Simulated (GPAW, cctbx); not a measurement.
# How far are the atoms of Rb2MnCdF6 from free atoms?

Question: by how much does bonding change the X-ray structure factors of Rb2MnCdF6, how firmly does DFT give the change, and what does a routine refinement make of it?

The cell comes from substitution in a known structure type and wasn't matched to any measured phase. All numbers below are calculated.

## Step 1: Relax the structure

The density hangs on the geometry, so cell and atoms are relaxed first, with the symmetry held. The cutoff is set higher than for the density because stress converges slowly with plane waves.

Settings: GPAW 26.7.0, PBE, 900 eV, 3×3×3 k-points, Fermi–Dirac width 0.05 eV, spin-polarised, BFGS to 0.03 eV/Å.

```text
cell
1.0
     0.000000000    4.383000000    4.383000000
     4.383000000    0.000000000    4.383000000
     4.383000000    4.383000000    0.000000000
Cd Rb Mn F
1 2 1 6
Direct
0.500000000 0.500000000 0.500000000
0.750000000 0.750000000 0.750000000
0.250000000 0.250000000 0.250000000
0.000000000 0.000000000 0.000000000
0.767400000 0.232600000 0.232600000
0.767400000 0.232600000 0.767400000
0.232600000 0.767400000 0.232600000
0.767400000 0.767400000 0.232600000
0.232600000 0.767400000 0.767400000
0.232600000 0.232600000 0.767400000
```

```console
$ OMP_NUM_THREADS=1 mpirun -n 4 gpaw python run.py > gpaw.log
```

```text
BFGS:    0      -47.990547        1.059220
BFGS:    1      -48.080271        0.917963
BFGS:    2      -48.282617        0.319223
BFGS:    3      -48.302980        0.051747
...
BFGS:    6      -48.300088        0.036724
BFGS:    7      -48.297112        0.037275
BFGS:    8      -48.296194        0.021675
cell  6.1835 6.1835 6.1835  60.00 60.00 60.00
volume 167.184 A^3, largest force 0.022 eV/A, largest stress 0.02 GPa
```

After 8 steps the volume has changed by -0.7 % and the energy by -0.306 eV; the largest stress left is 0.02 GPa. It took 4.7 min on 4 cores of Arm Neoverse V2 (shared host), peak memory 2.3 GiB.

Relaxed structure: Fm-3m (no. 225), a = 8.7448 Å, b = 8.7448 Å, c = 8.7448 Å, α = 90.00°, β = 90.00°, γ = 90.00°.

| atom | mult. | x | y | z |
| --- | --- | --- | --- | --- |
| Cd1 | 4 | 1/2 | 0 | 0 |
| Rb1 | 8 | 1/4 | 1/4 | 3/4 |
| Mn1 | 4 | 0 | 0 | 0 |
| F1 | 24 | 0.2431 | 0 | 0 |

## Step 2: Density and charge transfer

X-rays see the whole electron density, so the PAW density is rebuilt with its core regions. Subtracting spherical free atoms from the same code cancels the cores and leaves the deformation density Δρ, the part due to bonding.

Settings: PBE, 550 eV, 4×4×4 k-points, Fermi–Dirac width 0.05 eV, spin-polarised; primitive cell of 10 atoms.

```console
$ OMP_NUM_THREADS=1 mpirun -n 4 gpaw python run.py > gpaw.log
```

```text
|iter:   1|       0s |  -50.879476 | -0.23 |       |  +4.0097|
|iter:   2|       2s |  -50.028124 | -1.56 | -1.07 |  +4.0592|
|iter:   3|       5s |  -47.646879 | -0.48 | -1.11 |  +4.5662|
...
|iter:   8|      17s |  -47.732302c| -5.62 | -3.51 |  +5.0004|
|iter:   9|      20s |  -47.732304c| -6.62 | -4.17c|  +5.0002|
|iter:  10|      22s |  -47.732304c| -7.70c| -4.75c|  +5.0001|
```

```text
grid (70, 70, 70)  electrons 201.000  moved by bonding 2.253 e
deformation density beyond 0.5 A of the nuclei: max 0.192, min -0.095 e/A^3
atom        x       y       z   Voronoi charge  moment
Cd1    0.5000  0.5000  0.5000      0.460       0.03
Rb2    0.7500  0.7500  0.7500      0.193       0.00
Rb3    0.2500  0.2500  0.2500      0.193       0.00
Mn4    0.0000  0.0000  0.0000      0.260       4.43
F 5    0.7569  0.2431  0.2431     -0.184       0.03
F 6    0.7569  0.2431  0.7569     -0.184       0.03
F 7    0.2431  0.7569  0.2431     -0.184       0.03
F 8    0.7569  0.7569  0.2431     -0.184       0.03
F 9    0.2431  0.7569  0.7569     -0.184       0.03
F 10   0.2431  0.2431  0.7569     -0.184       0.03
mean inner potential of superposed free atoms 14.265 V
total magnetic moment 5.000 muB
```

Deformation density in a plane through the shortest contact of the Mn atom at the origin, in 0.01 e/Å³ (clipped at ±99); x from -1.6 to 3.7 Å, y from 2.4 down to -2.4 Å:

```text
 -1   0   4  12   .   .  14   4   0  -1  -2  -2  -1  -1   3  12
 -1   0   4  14   .   .  13   4   0  -1  -2  -2  -1  -1   3  10
 -1  -1   2   7  10   9   8   2  -1  -1  -1  -1  -1  -1   0   4
 -1  -2  -3   0   3   3   0  -3  -2  -1   0   0   0  -2  -3  -3
  3  -2  -5  -6  -2  -2  -6  -5  -2   3   5   6   3  -1  -5  -8
 11   2  -5   2   .   .   2  -5   2  11   .   .  11   2  -6  -5
  7   5  -3  17   .   .  18  -3   5   8   .   .   7   4  -6   6
 12   2  -5   2   .   .   2  -5   2  11   .   .  11   2  -6  -5
  3  -2  -5  -6  -2  -2  -6  -5  -2   3   5   6   3  -1  -5  -8
 -1  -2  -3   0   3   3   0  -3  -2  -1   0   0   0  -2  -2  -3
 -1  -1   2   8   9  10   7   2  -1  -1  -1  -1  -1  -1   0   3
 -1   0   4  13   .   .  13   4   0  -1  -2  -2  -1  -1   3  10
 -1   0   4  13   .   .  12   4   0  -1  -2  -2  -1  -1   3  12
```

Atoms in or within 0.15 Å of the plane: Mn (0.0, 0.0), F (2.1, 0.0), F (0.0, 2.1), F (0.0, -2.1) Å. Dots mark points within about 0.45 Å of a nucleus; large values next to them are atomic features.

F gains most (-0.18 e) and Cd loses most (+0.46 e); F is the most electronegative element, but the order of the others doesn't follow electronegativity. Such charges fall far short of formal ones, since overlapping free atoms already put density on their neighbours. Along the shortest contact from the Mn atom at the map's origin, Mn–F at 2.13 Å, Δρ is 0.00 e/Å³ at the midpoint; the highest value on the line, +0.21, lies at the edge of the range, 0.5 Å from Mn, and is an atomic rather than a bond feature: little piles up between the atoms. At the midpoints of other shortest contacts it is -0.03 (Cd–F, 2.25 Å), -0.03 (F–F, 3.01 Å) and -0.01 (Rb–F, 3.09 Å) e/Å³. Point values carry grid noise of about 0.01 e/Å³. The cell's moment is 5.00 μB; the largest inside an atomic sphere is 4.43 μB. The run needed 10 iterations, 33 s.

## Step 3: Structure factors

The Fourier components of Δρ, added to those of the free atoms, give the static X-ray structure factors; the Mott–Bethe relation turns them into the Fourier components V of the potential that fast electrons feel.

```text
static structure factors of the conventional cell: F in electrons, V (Mott-Bethe) in volts
   h  k  l      d  |F| table  |F| free   |F| DFT   change   |V| free  |V| DFT  change %
   1  1  1  5.0488    80.194    80.255    79.289   -0.966     0.424    0.592     39.8
   0  2  0  4.3724    63.157    62.937    63.875    0.937     0.699    0.576    -17.6
   0  2  2  3.0918   436.907   437.093   434.843   -2.250     5.205    5.352      2.8
   1  3  1  2.6367    83.084    83.210    82.877   -0.332     0.566    0.582      2.8
   2  2  2  2.5244   164.344   163.785   168.813    5.028     2.420    2.201     -9.1
   0  4  0  2.1862   594.069   592.521   597.768    5.247     6.893    6.721     -2.5
   1  3  3  2.0062    84.716    84.794    84.886    0.092     0.626    0.624     -0.4
   0  4  2  1.9554    41.734    40.770    42.870    2.100     0.693    0.638     -7.9
   2  4  2  1.7850   367.075   366.835   367.377    0.541     3.246    3.234     -0.4
   3  3  3  1.6829    85.856    85.857    86.053    0.196     0.661    0.657     -0.6
   1  5  1  1.6829    57.803    57.947    57.679   -0.268     0.241    0.246      2.2
   0  4  4  1.5459   495.099   494.299   495.769    1.470     5.038    5.014     -0.5
   1  5  3  1.4781    61.859    61.916    61.852   -0.064     0.312    0.313      0.3
   2  4  4  1.4575    27.790    27.431    28.306    0.875     0.563    0.551     -2.3
```

The largest X-ray change is +5.25 e on 040, 0.9 % of |F|. For electrons V goes as (Z − F)/g², so a change of F counts against Z − F, which is small at low angle and wherever the atoms' terms cancel: |V| of 111 moves by +39.8 % (0.42 to 0.59 V) against -1.2 % in |F|. The tabulated Hartree–Fock atoms differ from the free DFT atoms by up to 1.55 e, so the choice of reference atom matters too.

## Step 4: The functional ladder

The same geometry is run with other functionals, to see whether the bonding signal is larger than the spread between approximations. Free atoms are LDA for LDA and PBE otherwise; meta-GGAs and hybrids keep PBE cores. Any other changed setting is in the row's label.

```
 run  ΔF 040 (e)  ΔF 222 (e)  ΔF 022 (e)  q(F) (e)  moved (e)  time
 PBE      +5.247      +5.028      -2.250    -0.184      2.253  33 s
 LDA      +4.611      +4.558      -2.234    -0.179      2.083  31 s
SCAN      +5.892      +5.459      -2.417    -0.197      2.444  90 s
```

At the base's settings ΔF(040) spans +4.611 to +5.892 e, a spread of 24 % of the PBE value; over the three listed reflections the spread is at most 24 %, so sign and size hold across the functionals. Times are from shared hosts.

## Step 5: What a spherical-atom refinement makes of it

Routine crystallography fits spherical atoms. To see the bias, intensities are simulated from tabulated atoms plus the DFT change ΔF, so that bonding alone can misfit (5600 reflections of the full sphere, merged to the counts below, to 0.5 Å, 0.5 % proportional noise plus counting noise, assumed isotropic U as listed, Δρ smeared by the mean U) and refined with cctbx over different ranges.

```csv
range,data,R1,GooF,U Cd1 (true 0.0035),U Rb1 (true 0.0039),U Mn1 (true 0.0045),U F1 (true 0.006),largest shift (Å),"Δρ max, min (e/Å³)"
all data,182,0.0038,1.60,0.0035,0.0039,0.0045,0.0059,0.0001,"0.18, -0.12"
"low resolution, d > 0.84",52,0.0046,2.40,0.0037,0.0041,0.0046,0.0061,0.0001,"0.12, -0.12"
"high order, d < 0.75",118,0.0030,1.07,0.0035,0.0039,0.0045,0.0058,0.0001,"0.10, -0.11"
"occupancies free, d > 0.7",78,0.0037,1.79,0.0036,0.0039,0.0048,0.0068,0.0002,"0.11, -0.12"
```

With all data GooF is 1.60, so the misfit of spherical atoms stands above the noise; the top residual peak lies 0.08 Å from F and 2.16 Å from Cd, on the atom. No U is off by more than 3 s.u. at low resolution. With Cd1 held at 1 and the scale free, the other occupancies refine to Rb1 0.999(0.001), Mn1 1.005(0.003) and F1 1.018(0.004), on sites that are all full: they absorb part of the misfit, and only ratios to the fixed site mean anything.

## Step 6: Answer

Bonding moves 2.25 e in the primitive cell of Rb2MnCdF6 and changes the structure factors of the conventional cell in the table above by at most 5.25 e (040, 0.9 %), and among reflections above 2 % of the strongest by up to 5.2 % (042). The shortest bond, Mn–F, has Δρ = 0.00 e/Å³ at its midpoint. At the base's settings ΔF(040) spans +4.611 to +5.892 e, a spread of 24 % of the PBE value; over the three listed reflections the spread is at most 24 %, so sign and size hold across the functionals. With all data GooF is 1.60, so the misfit of spherical atoms stands above the noise. Limits: static density, frozen cores, no spin–orbit coupling; a ferromagnetic start is the only order tried, and the real ground state may be antiferromagnetic or insulating; no Hubbard U on Mn.

[Outputs are excerpts: Python notices, other lines and further rows are left out; steps that failed or that the build refused (PBEsol, TPSS) are not shown.]

[Logs are printed without paths, hosts, clocks, repeated set-up lines and the standing remarks that a program may print on its own settings, such as how far it seeks lower states.]
